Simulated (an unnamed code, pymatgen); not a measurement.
## LuBeB: calculated diffraction lines

Space group P4/mmm (no. 123), a = 3.5605 Å, c = 3.6237 Å.

| site | atom | x | y | z |
| --- | --- | --- | --- | --- |
| 1a | Lu | 0 | 0 | 0 |
| 1c | B | 1/2 | 1/2 | 0 |
| 1d | Be | 1/2 | 1/2 | 1/2 |

A made-up structure: cell and coordinates come from a PBE relaxation of a made-up starting structure.

Give the powder pattern for neutrons of λ = 2.0775 Å (absorption by B left out), 2θ from 5° to 150° (lines of intensity 0.1 or more; isotropic B of 0.26 Å² (Lu), 0.53 Å² (B) and 0.74 Å² (Be)).

```tsv
2θ (°)	d (Å)	I	hkl
33.315	3.6237	5.6	001
33.925	3.5605	15.9	100
48.284	2.5397	46.5	101
48.735	2.5176	100.0	110
60.317	2.0676	8.2	111
69.962	1.8119	27.7	002
71.392	1.7802	53.9	200
80.071	1.6148	6.8	102
81.098	1.5978	5.7	201
81.439	1.5923	6.7	210
89.874	1.4706	81.2	112
90.887	1.4578	36.9	211
109.771	1.2699	71.6	202
111.213	1.2588	35.7	220
118.623	1.2079	1.2	003
120.564	1.1961	9.6	212
121.747	1.1891	5.0	221
122.145	1.1868	2.4	300
130.487	1.1439	17.7	103
134.139	1.1279	18.4	301
134.611	1.1259	80.4	310
145.035	1.0891	6.9	113
```

The strongest lines are 110 at 48.73°, 112 at 89.87° and 310 at 134.61°. Calculated with pymatgen: kinematic powder neutron diffraction, constant wavelength, bound coherent scattering lengths of natural elements, Lorentz factor 1/(sin² θ cos θ), nuclear scattering alone.

Intensity goes as |F|² × multiplicity × Lorentz factor, with F = Σ b exp(−B s²) × Σ exp 2πi(hx + ky + lz) over the elements, s = sin θ/λ (b in fm):

| hkl | s (Å⁻¹) | Lu: b·T × phase sum | B: b·T × phase sum | Be: b·T × phase sum | abs F | m | L | I |
| --- | --- | --- | --- | --- | --- | --- | --- | --- |
| 110 | 0.199 | 7.14 × (1.00) | 5.19 × (1.00) | 7.57 × (1.00) | 19.9 | 4 | 6.4 | 100.0 |
| 201 | 0.313 | 7.03 × (1.00) | 5.03 × (1.00) | 7.25 × (-1.00) | 4.8 | 8 | 3.1 | 5.7 |
| 202 | 0.394 | 6.93 × (1.00) | 4.88 × (1.00) | 6.95 × (1.00) | 18.8 | 8 | 2.6 | 71.6 |

For 110, |F| is 100 % of what all atoms in phase would give; for 201 it is 25 %.

Run times and hardware (LuBeB), all on 4 threads of Arm Neoverse V1, shared host:

| program | run | level | atoms | k-mesh | cutoff | wall time |
| --- | --- | --- | --- | --- | --- | --- |
| pymatgen | neutron powder pattern | – | – | – | – | 1.2 s |
| unnamed code | cell relaxation | PBE | 3 | 8×8×8 | 420 eV | 9.6 s |

[Logs are printed without paths, hosts, clocks, repeated set-up lines and the standing remarks that a program may print on its own settings, such as how far it seeks lower states.]

[A formula made up here can match a known compound.]
